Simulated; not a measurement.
# Ab initio dynamics of molten ZnBr2 (138 atoms), part 2 of 3

Aim: follow ZnBr2 (138 atoms) in the fluid state with forces from DFT, and read its local order and motion.

Kohn-Sham DFT, PBE+D3(BJ), PAW (set soft_2), plane waves.

The cell: 46 Zn and 92 Br. Sampling is at Γ alone, for a cell whose shortest periodic width is 17 Å.

So far. Step 3 (Melting at 1050 K): Over the second half of 690 fs the temperature averages 1209 K, falling from about 1283 to 1100 K (means over the first and last quarter of that half). From first frame to last Zn has the largest mean square displacement, 3.3 Å² at the end; the farthest move is 3.93 Å. By the end of the lags followed (0.34 ps), the least mobile element has a mean square displacement of 1.0 Å², too little over such short lags to show that the memory of the start is lost.

## Step 4: Brought to 700 K

A Langevin thermostat brings the cell to the temperature of interest.

Input file input.yaml:

```yaml
crystal:
  lattice:
    - [17.0973, 0.0, 0.0]
    - [0.0, 17.0973, 0.0]
    - [0.0, 0.0, 17.0973]
  atoms:
    - { symbol: Zn, position: [0.45245, 0.1398, 0.44637] }
    - { symbol: Zn, position: [0.8367, 0.0817, 0.97491] }
    - { symbol: Zn, position: [0.9044, 0.97902, 0.32145] }
    - { symbol: Zn, position: [0.29912, 0.22154, 0.822] }
    - { symbol: Zn, position: [0.50459, 0.72603, 0.28563] }
    - { symbol: Zn, position: [0.69029, 0.35657, 0.92395] }
    - { symbol: Zn, position: [0.37417, 0.26168, 0.66763] }
    - { symbol: Zn, position: [0.16609, 0.05096, 0.50912] }
    - { symbol: Zn, position: [0.4947, 0.89796, 0.0464] }
    - { symbol: Zn, position: [0.9393, 0.34122, 0.28852] }
    - { symbol: Zn, position: [0.5318, 0.48375, 0.47139] }
    - { symbol: Zn, position: [0.41832, 0.81691, 0.70354] }
    - { symbol: Zn, position: [0.96479, 0.57461, 0.32501] }
    - { symbol: Zn, position: [0.14271, 0.69928, 0.98483] }
    - { symbol: Zn, position: [0.09647, 0.43077, 0.51853] }
    - { symbol: Zn, position: [0.672, 0.51322, 0.07443] }
    - { symbol: Zn, position: [0.78462, 0.92105, 0.4565] }
    - { symbol: Zn, position: [0.17224, 0.26924, 0.37468] }
    - { symbol: Zn, position: [0.70994, 0.88978, 0.67318] }
    - { symbol: Zn, position: [0.94148, 0.33227, 0.84401] }
    - { symbol: Zn, position: [0.91971, 0.84821, 0.65667] }
    - { symbol: Zn, position: [0.36709, 0.55141, 0.12221] }
    - { symbol: Zn, position: [0.50408, 0.02574, 0.59649] }
    - { symbol: Zn, position: [0.3135, 0.87537, 0.22663] }
    - { symbol: Zn, position: [0.61594, 0.13753, 0.24172] }
    - { symbol: Zn, position: [0.7241, 0.36099, 0.68205] }
    - { symbol: Zn, position: [0.63681, 0.09082, 0.74664] }
    - { symbol: Zn, position: [0.07344, 0.13284, 0.96502] }
    - { symbol: Zn, position: [0.3468, 0.0861, 0.03429] }
    - { symbol: Zn, position: [0.82654, 0.66484, 0.06743] }
    - { symbol: Zn, position: [0.75697, 0.63956, 0.89115] }
    - { symbol: Zn, position: [0.39254, 0.57127, 0.7301] }
    [... 100 atom lines left out ...]
    - { symbol: Br, position: [0.38165, 0.23628, 0.38485] }
    - { symbol: Br, position: [0.70949, 0.62248, 0.76128] }
    - { symbol: Br, position: [0.43556, 0.79137, 0.98559] }
    - { symbol: Br, position: [0.47843, 0.6479, 0.15288] }
    - { symbol: Br, position: [0.35834, 0.61553, 0.61418] }
    - { symbol: Br, position: [0.07278, 0.52254, 0.4278] }
kpoints:
  mp_grid: { grid: [1, 1, 1] }
hamiltonian:
  xc: pbe
  dispersion: d3bj
scf:
  occupations: { method: fermi_dirac, width: 0.06 }
output:
  forces: true
md:
  timestep: 3
  n_steps: 170
  ensemble: nvt_langevin
  temperature: 700
  initial_velocities: maxwell_boltzmann
  seed: 1988
```

Launch:

```
> dft run input.yaml --threads 32 --pin off --max-ram 143360MiB --backend cuda --events-out ev --progress --plain --runs-dir out
```

Numbers of over 12 decimals in the logs are rounded to 6 here.

What it wrote:

```text
[...]
Crystal: 138 atoms, lattice volume = 4997.843 Å³
Basis set: ecut = 420 eV, 97569 PW (Γ), exchange–correlation on 240×240×240 points (8 copies of the dense FFT grid, shifted against one another)
Bands: 736, of which v1, the nominal top of the filled ones, is band 598 counted from 1 (597 counted from 0)
Symmetry: 1 space group operations
k-points: 1
[...]
SCF iter   1: F=—  HF=-408837.881499 eV  |F-HF|=—  |Δ(HF+E_count)|=         —  Δρ=5.05e-3  dr2=5.41e0  ethr=1.77e-3  ⟨swp⟩=6.0  Hψ=3166  notcnv=0  defer=103
[...]
SCF iter   3: F=—  HF=-408837.919920 eV  |F-HF|=—  |Δ(HF+E_count)|=   6.30e-1  Δρ=3.93e-3  dr2=3.22e0  ethr=4.53e-4  ⟨swp⟩=2.0  Hψ=1186  notcnv=0  defer=121
[...]
SCF iter  19: F=-408837.581988 eV  HF=-408837.581988 eV  |F-HF|=6.89e-8  |Δ(HF+E_count)|=   1.98e-8  Δρ=7.63e-7  dr2=7.76e-8  ethr=8.36e-12  ⟨swp⟩=4.0  Hψ=1966  notcnv=0
SCF 1 converged in 19 iterations: F = -408837.581988 eV  dr2 = 7.76e-8
[...]
md step     0: t =     0.00 fs  T =   694.9 K  F+E_penalty+E_count = -408837.58198789 eV  E_kin = 12.396034 eV  (19 SCF iters)
[... from here on, the SCF cycles and remarks between the steps are left out ...]
md step     1: t =     3.00 fs  T =   690.9 K  F+E_penalty+E_count = -408837.46313653 eV  E_kin = 12.323363 eV  (16 SCF iters)
md step     2: t =     6.00 fs  T =   695.6 K  F+E_penalty+E_count = -408837.40808573 eV  E_kin = 12.407920 eV  (16 SCF iters)
md step    14: t =    42.00 fs  T =   786.7 K  F+E_penalty+E_count = -408839.13758240 eV  E_kin = 14.032466 eV  (10 SCF iters)
md step    26: t =    78.00 fs  T =   733.5 K  F+E_penalty+E_count = -408840.01349592 eV  E_kin = 13.084383 eV  (11 SCF iters)
md step    38: t =   114.00 fs  T =   683.8 K  F+E_penalty+E_count = -408840.61735270 eV  E_kin = 12.197677 eV  (11 SCF iters)
md step    50: t =   150.00 fs  T =   808.2 K  F+E_penalty+E_count = -408842.65055438 eV  E_kin = 14.417270 eV  (15 SCF iters)
md step    62: t =   186.00 fs  T =   842.8 K  F+E_penalty+E_count = -408843.26937877 eV  E_kin = 15.033300 eV  (10 SCF iters)
md step    74: t =   222.00 fs  T =   755.4 K  F+E_penalty+E_count = -408843.34155910 eV  E_kin = 13.475239 eV  (10 SCF iters)
md step    86: t =   258.00 fs  T =   663.5 K  F+E_penalty+E_count = -408843.06791894 eV  E_kin = 11.834641 eV  (11 SCF iters)
md step    98: t =   294.00 fs  T =   719.4 K  F+E_penalty+E_count = -408843.94391050 eV  E_kin = 12.833442 eV  (11 SCF iters)
md step   110: t =   330.00 fs  T =   686.5 K  F+E_penalty+E_count = -408844.54088855 eV  E_kin = 12.245207 eV  (14 SCF iters)
md step   122: t =   366.00 fs  T =   705.3 K  F+E_penalty+E_count = -408844.01544927 eV  E_kin = 12.580559 eV  (10 SCF iters)
md step   134: t =   402.00 fs  T =   669.1 K  F+E_penalty+E_count = -408843.57157741 eV  E_kin = 11.934665 eV  (10 SCF iters)
md step   146: t =   438.00 fs  T =   662.1 K  F+E_penalty+E_count = -408845.04531580 eV  E_kin = 11.811314 eV  (10 SCF iters)
md step   158: t =   474.00 fs  T =   672.4 K  F+E_penalty+E_count = -408846.15818011 eV  E_kin = 11.994049 eV  (10 SCF iters)
md step   160: t =   480.00 fs  T =   680.9 K  F+E_penalty+E_count = -408846.18322828 eV  E_kin = 12.144923 eV  (14 SCF iters)
md step   162: t =   486.00 fs  T =   694.9 K  F+E_penalty+E_count = -408846.19042477 eV  E_kin = 12.394832 eV  (10 SCF iters)
md step   164: t =   492.00 fs  T =   712.7 K  F+E_penalty+E_count = -408846.10742492 eV  E_kin = 12.713238 eV  (9 SCF iters)
md step   166: t =   498.00 fs  T =   716.2 K  F+E_penalty+E_count = -408846.01137614 eV  E_kin = 12.775422 eV  (10 SCF iters)
md step   168: t =   504.00 fs  T =   745.3 K  F+E_penalty+E_count = -408846.02188260 eV  E_kin = 13.294685 eV  (11 SCF iters)
md step   169: t =   507.00 fs  T =   725.3 K  F+E_penalty+E_count = -408846.05964056 eV  E_kin = 12.938278 eV  (9 SCF iters)
md step   170: t =   510.00 fs  T =   704.9 K  F+E_penalty+E_count = -408846.10306417 eV  E_kin = 12.573911 eV  (13 SCF iters)
SCF converged after 13 iterations
Free energy (F): -408846.103064 eV
[...]
Internal energy: -408845.831381 eV  (E = F + TS)
E sigma→0 (E₀):  -408845.967223 eV
Entropy (-TS):   -0.271683 eV (-1.969 meV/atom)
Fermi energy:    1.221987 eV
[...]
--- Forces (eV/Å), atoms counted from 1 ---
[... 138 lines of forces left out ...]
  max |Σ_I F_I| component: 1.03e-4 eV/Å
--- MD trajectory: 170 steps, t = 0.0 → 510.0 fs ---
[...]
```

The job ended after 3.2 min (1 × NVIDIA GB200 with 32 threads of Arm Neoverse V2, shared host; peak memory 1.9 GiB).

That memory is the host's.

The trajectory, sampled:

```tsv
time (fs)	T (K)	potential (meV/atom)
0.0	695	0.0
36.0	803	-10.0
72.0	756	-15.9
102.0	746	-23.3
138.0	791	-32.9
174.0	826	-38.3
210.0	759	-39.2
246.0	713	-44.1
270.0	692	-38.6
306.0	680	-45.8
342.0	712	-50.3
378.0	703	-47.3
408.0	676	-44.9
438.0	662	-54.1
474.0	672	-62.1
510.0	705	-61.7
```

Mean square displacement from the first frame to the last: Zn 0.63 Å², Br 0.59 Å².

The mean square displacement by time lag:

```tsv
time lag (fs)	Br (Å²)	Zn (Å²)
3	2.0e-4	2.4e-4
12	0.00316	0.00374
24	0.0120	0.0140
33	0.0216	0.0250
45	0.0375	0.0425
54	0.0511	0.0568
66	0.0705	0.0764
75	0.0856	0.0911
87	0.106	0.110
96	0.121	0.125
108	0.141	0.143
117	0.156	0.158
129	0.175	0.177
138	0.189	0.192
150	0.208	0.212
159	0.221	0.227
171	0.239	0.247
180	0.252	0.262
192	0.268	0.281
201	0.281	0.295
213	0.297	0.313
222	0.309	0.326
234	0.325	0.342
243	0.336	0.354
255	0.351	0.369
```

Over the second half of 510 fs the temperature averages 699 K with swings of 31 K r.m.s. From first frame to last Zn has the largest mean square displacement, 0.63 Å² at the end; the farthest move is 1.78 Å. The run spans 0.51 ps, too short for its means to be equilibrium values.

## Step 5: Liquid at 700 K

The hot cell is sampled with a Nosé–Hoover thermostat, which disturbs diffusion little, and with stress on.

Input file input.yaml:

```yaml
crystal:
  lattice:
    - [17.0973, 0.0, 0.0]
    - [0.0, 17.0973, 0.0]
    - [0.0, 0.0, 17.0973]
  atoms:
    - { symbol: Zn, position: [0.44426, 0.18899, 0.45345] }
    - { symbol: Zn, position: [0.84076, 0.05075, 0.97816] }
    - { symbol: Zn, position: [0.91775, 0.97761, 0.32341] }
    - { symbol: Zn, position: [0.27167, 0.23228, 0.8357] }
    - { symbol: Zn, position: [0.46689, 0.72333, 0.28] }
    - { symbol: Zn, position: [0.70297, 0.36928, 0.93728] }
    - { symbol: Zn, position: [0.38736, 0.27793, 0.65035] }
    - { symbol: Zn, position: [0.18522, 0.03285, 0.47383] }
    - { symbol: Zn, position: [0.52913, 0.88646, 0.02491] }
    - { symbol: Zn, position: [0.97138, 0.34512, 0.26866] }
    - { symbol: Zn, position: [0.55374, 0.48883, 0.42327] }
    - { symbol: Zn, position: [0.41853, 0.81045, 0.70394] }
    - { symbol: Zn, position: [0.00639, 0.54745, 0.34704] }
    - { symbol: Zn, position: [0.16484, 0.62622, 0.97722] }
    - { symbol: Zn, position: [0.11136, 0.43311, 0.55119] }
    - { symbol: Zn, position: [0.68677, 0.48172, 0.09906] }
    - { symbol: Zn, position: [0.76996, 0.93737, 0.47064] }
    - { symbol: Zn, position: [0.18893, 0.28044, 0.39513] }
    - { symbol: Zn, position: [0.70829, 0.89617, 0.6849] }
    - { symbol: Zn, position: [0.00616, 0.32376, 0.86928] }
    - { symbol: Zn, position: [0.93382, 0.86455, 0.69153] }
    - { symbol: Zn, position: [0.34568, 0.53135, 0.11405] }
    - { symbol: Zn, position: [0.46457, 0.98474, 0.55688] }
    - { symbol: Zn, position: [0.35997, 0.8808, 0.26796] }
    - { symbol: Zn, position: [0.61144, 0.18979, 0.26019] }
    - { symbol: Zn, position: [0.75833, 0.36119, 0.70759] }
    - { symbol: Zn, position: [0.5766, 0.06914, 0.72394] }
    - { symbol: Zn, position: [0.04381, 0.13321, 0.9947] }
    - { symbol: Zn, position: [0.28293, 0.06479, 0.03921] }
    - { symbol: Zn, position: [0.79655, 0.64638, 0.05053] }
    - { symbol: Zn, position: [0.75009, 0.66129, 0.88152] }
    - { symbol: Zn, position: [0.39588, 0.57555, 0.72805] }
    [... 100 atom lines left out ...]
    - { symbol: Br, position: [0.35752, 0.28396, 0.42251] }
    - { symbol: Br, position: [0.73513, 0.63033, 0.74448] }
    - { symbol: Br, position: [0.44986, 0.77284, 0.99275] }
    - { symbol: Br, position: [0.51503, 0.63448, 0.18086] }
    - { symbol: Br, position: [0.34777, 0.67937, 0.65031] }
    - { symbol: Br, position: [0.98913, 0.48387, 0.47047] }
kpoints:
  mp_grid: { grid: [1, 1, 1] }
hamiltonian:
  xc: pbe
  dispersion: d3bj
scf:
  occupations: { method: fermi_dirac, width: 0.06 }
output:
  forces: true
  stress: true
md:
  timestep: 3
  n_steps: 690
  ensemble: nvt_nose_hoover
  temperature: 700
  initial_velocities: maxwell_boltzmann
  seed: 4106
```

What it wrote:

```text
[...]
Warning: output.stress: scf.convergence.dr2_threshold = 1e-7 eV (the SCF's general default) is looser than the 1.08e-8 eV advised for a printed stress (1e-10 eV for each atom of the cell: 138, of which 108 are counted). What an SCF threshold leaves in a stress goes as its square root, and in the free energy as the threshold itself, and one threshold admits the most on a small cell: [...]
[...]
Crystal: 138 atoms, lattice volume = 4997.843 Å³
Basis set: ecut = 420 eV, 97569 PW (Γ), exchange–correlation on 240×240×240 points (8 copies of the dense FFT grid, shifted against one another)
Bands: 736, of which v1, the nominal top of the filled ones, is band 598 counted from 1 (597 counted from 0)
Symmetry: 1 space group operations
k-points: 1
[...]
SCF iter   1: F=—  HF=-408846.277396 eV  |F-HF|=—  |Δ(HF+E_count)|=         —  Δρ=4.06e-3  dr2=3.84e0  ethr=1.77e-3  ⟨swp⟩=6.0  Hψ=3074  notcnv=0  defer=89
[...]
SCF iter   2: F=—  HF=-408846.433177 eV  |F-HF|=—  |Δ(HF+E_count)|=   1.56e-1  Δρ=3.97e-3  dr2=3.89e0  ethr=3.21e-4  ⟨swp⟩=2.0  Hψ=1396  notcnv=0  defer=129
[...]
SCF iter  20: F=-408846.103004 eV  HF=-408846.103004 eV  |F-HF|=3.38e-8  |Δ(HF+E_count)|=   1.72e-8  Δρ=4.87e-7  dr2=3.91e-8  ethr=8.36e-12  ⟨swp⟩=4.0  Hψ=2107  notcnv=0
SCF 1 converged in 20 iterations: F = -408846.103004 eV  dr2 = 3.91e-8
[...]
md step     0: t =     0.00 fs  T =   700.0 K  F+E_penalty+E_count = -408846.10300439 eV  E_kin = 12.396034 eV  conserved = -408833.70697049 eV  P_inst = 0.0307 GPa  (20 SCF iters)
[... from here on, the SCF cycles and remarks between the steps are left out ...]
md step    63: t =   189.00 fs  T =   836.6 K  F+E_penalty+E_count = -408846.70927714 eV  E_kin = 14.815893 eV  conserved = -408833.70720405 eV  P_inst = 0.2485 GPa  (5 SCF iters)
md step   140: t =   420.00 fs  T =   729.0 K  F+E_penalty+E_count = -408848.16527645 eV  E_kin = 12.909958 eV  conserved = -408833.70799997 eV  P_inst = -0.2347 GPa  (13 SCF iters)
md step   217: t =   651.00 fs  T =   705.7 K  F+E_penalty+E_count = -408850.92818950 eV  E_kin = 12.496126 eV  conserved = -408833.71190585 eV  P_inst = -0.2788 GPa  (4 SCF iters)
md step   294: t =   882.00 fs  T =   690.5 K  F+E_penalty+E_count = -408852.99675697 eV  E_kin = 12.228419 eV  conserved = -408833.71329054 eV  P_inst = -0.5820 GPa  (4 SCF iters)
md step   371: t =  1113.00 fs  T =   778.3 K  F+E_penalty+E_count = -408853.54005598 eV  E_kin = 13.782817 eV  conserved = -408833.71365568 eV  P_inst = -0.2247 GPa  (4 SCF iters)
md step   448: t =  1344.00 fs  T =   705.2 K  F+E_penalty+E_count = -408854.82252827 eV  E_kin = 12.488092 eV  conserved = -408833.71441368 eV  P_inst = -0.2551 GPa  (4 SCF iters)
md step   525: t =  1575.00 fs  T =   759.3 K  F+E_penalty+E_count = -408854.66825964 eV  E_kin = 13.445486 eV  conserved = -408833.71592415 eV  P_inst = -0.0012 GPa  (4 SCF iters)
md step   602: t =  1806.00 fs  T =   730.6 K  F+E_penalty+E_count = -408853.34380391 eV  E_kin = 12.938486 eV  conserved = -408833.71607430 eV  P_inst = -0.3232 GPa  (4 SCF iters)
md step   679: t =  2037.00 fs  T =   726.7 K  F+E_penalty+E_count = -408855.43768719 eV  E_kin = 12.867992 eV  conserved = -408833.71713027 eV  P_inst = 0.1851 GPa  (5 SCF iters)
md step   686: t =  2058.00 fs  T =   701.4 K  F+E_penalty+E_count = -408855.06825807 eV  E_kin = 12.420897 eV  conserved = -408833.71248504 eV  P_inst = 0.1819 GPa  (4 SCF iters)
md step   689: t =  2067.00 fs  T =   724.6 K  F+E_penalty+E_count = -408855.52481861 eV  E_kin = 12.832285 eV  conserved = -408833.71649602 eV  P_inst = 0.0798 GPa  (4 SCF iters)
md step   690: t =  2070.00 fs  T =   732.7 K  F+E_penalty+E_count = -408855.68443318 eV  E_kin = 12.974512 eV  conserved = -408833.71791208 eV  P_inst = 0.0393 GPa  (9 SCF iters)
SCF converged after 9 iterations
Free energy (F): -408855.684433 eV
[...]
Internal energy: -408855.684421 eV  (E = F + TS)
E sigma→0 (E₀):  -408855.684427 eV
Entropy (-TS):   -0.000012 eV (-0.000 meV/atom)
Fermi energy:    2.108421 eV
[...]
--- Forces (eV/Å), atoms counted from 1 ---
[... 138 lines of forces left out ...]
  max |Σ_I F_I| component: 1.48e-5 eV/Å
--- Stress (GPa, compression-positive) ---
       -0.083008       0.199961       0.011838
        0.199961      -0.272337      -0.132361
        0.011838      -0.132361      -0.364685
  P = ⅓ Tr σ = -0.2400 GPa (-2.400 kbar)
--- MD trajectory: 690 steps, t = 0.0 → 2070.0 fs ---
[...]
conserved energy: peak-to-peak 1.374e-2 eV (9.953e-5 eV/atom) over 2070.0 fs
```

It took 9.7 min on 1 × NVIDIA GB200 with 32 threads; peak memory 2.1 GiB.

That memory is the host's.

The program notes that the SCF threshold is loose for the stress.

The trajectory, sampled:

```tsv
time (fs)	T (K)	potential (meV/atom)	conserved (meV/atom)
0.0	700	0.0	0.00
147.0	796	-4.3	-0.02
273.0	717	0.8	-0.01
420.0	729	-14.9	-0.01
567.0	742	-29.5	-0.04
693.0	673	-34.0	-0.04
840.0	698	-48.4	-0.05
972.0	666	-47.8	-0.05
1095.0	730	-49.1	-0.04
1239.0	662	-49.5	-0.05
1386.0	691	-63.2	-0.06
1512.0	664	-58.6	-0.05
1659.0	723	-48.8	-0.05
1806.0	731	-52.5	-0.07
1932.0	629	-56.6	-0.06
2070.0	733	-69.4	-0.08
```

Mean square displacement from the first frame to the last: Zn 3.6 Å², Br 2.9 Å².

The mean square displacement by time lag:

```tsv
time lag (fs)	Br (Å²)	Zn (Å²)
3	2.0e-4	2.5e-4
45	0.0410	0.0492
87	0.129	0.143
132	0.241	0.255
174	0.351	0.373
216	0.466	0.499
261	0.585	0.623
303	0.684	0.722
345	0.770	0.810
390	0.853	0.900
432	0.930	0.983
474	1.01	1.06
519	1.09	1.15
561	1.16	1.24
603	1.23	1.32
648	1.31	1.40
690	1.37	1.48
732	1.44	1.55
777	1.50	1.62
819	1.55	1.68
861	1.61	1.74
906	1.66	1.80
948	1.72	1.86
990	1.77	1.92
1035	1.83	1.99
```

The vibrational density of states has structure finer than the step of the table below, so its rows give means over 50 cm⁻¹, whole bins alone (the curve runs from 0 to 1498 cm⁻¹). Peaks (cm⁻¹: height): Br 40.2: 5.3; Zn 60.3: 2.28, 191.0: 1.25.

From 553 steps of 3.0 fs, resolution about 20 cm-1. Vibrational density of states against wavenumber; means over each step; values in 1e-3 per cm⁻¹:

```tsv
wavenumber (cm⁻¹)	Br	Zn
50	4.95	2.05
100	2.55	1.11
150	1.86	0.766
200	1.35	1.09
250	0.399	0.560
300	0.163	0.262
350	0.0463	0.0702
400	0.0166	0.0244
450	0.00792	0.0117
500	0.00426	0.00662
550	0.00173	0.00257
600	7.8e-4	8.4e-4
650	3.0e-4	3.6e-4
700	1.6e-4	2.0e-4
```

Over the second half of 2070 fs the temperature averages 706 K with swings of 46 K r.m.s. The conserved energy stays within 0.100 meV/atom, peak to peak. From first frame to last Zn has the largest mean square displacement, 3.6 Å² at the end; the farthest move is 3.71 Å. By the end of the lags followed (1.03 ps), the least mobile element has a mean square displacement of 1.8 Å². The vibrational density of states (Br) has its highest peak at 40.2 cm⁻¹. The run spans 2.07 ps, short against slow rearrangements.

## Step 6: Distances and neighbours late in the run

The g(r) is a mean over the second half; what follows it is taken at the last frame.

Density 3.44 g/cm³, 36.22 Å³ an atom.

Mean of 14 frames. g(r), total and by pair (bins of 0.2 Å):

```tsv
r (Å)	total	Br-Br	Br-Zn	Zn-Zn
2.10	0.09	0.00	0.21	0.00
2.30	2.13	0.00	4.79	0.00
2.50	2.67	0.00	6.01	0.00
2.70	0.83	0.00	1.85	0.05
2.90	0.20	0.00	0.39	0.22
3.10	0.20	0.05	0.30	0.40
3.30	0.39	0.43	0.21	0.93
3.50	0.73	1.19	0.24	0.81
3.70	1.14	2.00	0.28	1.11
3.90	1.50	2.54	0.45	1.58
4.10	1.55	2.46	0.61	1.62
4.30	1.26	1.83	0.68	1.25
4.50	1.02	1.22	0.86	0.88
4.70	0.90	0.90	0.92	0.81
4.90	0.84	0.63	1.12	0.57
5.10	0.86	0.60	1.17	0.59
5.30	0.88	0.55	1.27	0.62
5.50	0.92	0.60	1.25	0.86
5.70	0.94	0.63	1.29	0.77
5.90	0.97	0.70	1.27	0.87
6.10	1.00	0.79	1.22	0.99
6.30	1.02	0.90	1.10	1.18
6.50	0.98	0.97	0.94	1.23
6.70	1.00	1.11	0.85	1.21
6.90	1.04	1.23	0.81	1.14
7.10	1.09	1.31	0.83	1.25
7.30	1.02	1.23	0.78	1.11
7.50	1.10	1.31	0.85	1.19
```

Bonds by pair of elements; cutoffs follow the first minimum of g(r), held within bounds set by covalent radii, and pairs that aren't listed don't count as bonded:

```tsv
pair A-B	cutoff (Å)	bonds	mean length (Å)	spread (Å)	shortest (Å)	B about A	A about B
Br-Zn	3.22	178	2.49	0.18	2.19	1.94	3.87
```

How many atoms have how many bonded neighbours:

```tsv
element	mean	1	2	3	4	5
Br	1.94	12	74	6	0	0
Zn	3.87	0	0	9	34	3
```

Bond angles, per cent of each kind in bins of 5°:

```tsv
angle (°)	Br-Zn-Br	Zn-Br-Zn
70–75	0.0	4.3
75–80	2.3	7.6
80–85	3.5	6.5
85–90	3.1	5.4
90–95	6.9	2.2
95–100	11.9	7.6
100–105	13.4	9.8
105–110	11.9	14.1
110–115	14.2	13.0
115–120	10.3	10.9
120–125	7.7	3.3
125–130	7.7	6.5
130–135	1.9	4.3
135–140	1.5	0.0
140–145	1.9	1.1
145–150	0.4	0.0
150–155	0.4	0.0
155–160	0.0	2.2
160–165	0.4	0.0
165–170	0.8	1.1
```

Bond angles (no mean is given where the spread exceeds 20°):

```tsv
angle	count	mean (°)	spread (°)
Br-Zn-Br	261	110	15.7
Zn-Br-Zn	92	106	19.5
```

Bond length by coordination (bonds to H left out):

```tsv
element	coordination	atoms	mean bond length (Å)
Br	1	12	2.29
Br	2	74	2.48
Br	3	6	2.64
Zn	3	9	2.38
Zn	4	34	2.50
Zn	5	3	2.57
```

For some of the pairs, g(r) has its first main peak near 4.0 Å (Br-Br) and 2.4 Å (Br-Zn). Counting bonds as in the table, 80 % of Br atoms have 2 and 74 % of Zn atoms have 4 bonded neighbours. The Br-Zn-Br angle averages 110° with a spread of 16°. Bonds at Br atoms with 1 neighbour average 2.29 Å, against 2.64 Å at those with 3.

(Continued in part 3 of 3.)

[Logs are printed without paths, hosts, clocks, repeated set-up lines and the standing remarks that a program may print on its own settings, such as how far it seeks lower states.]

[Hosts, paths, dates, database ids (printed as entryN), source tags and the programs' standing remarks are cut or masked in the printed files.]
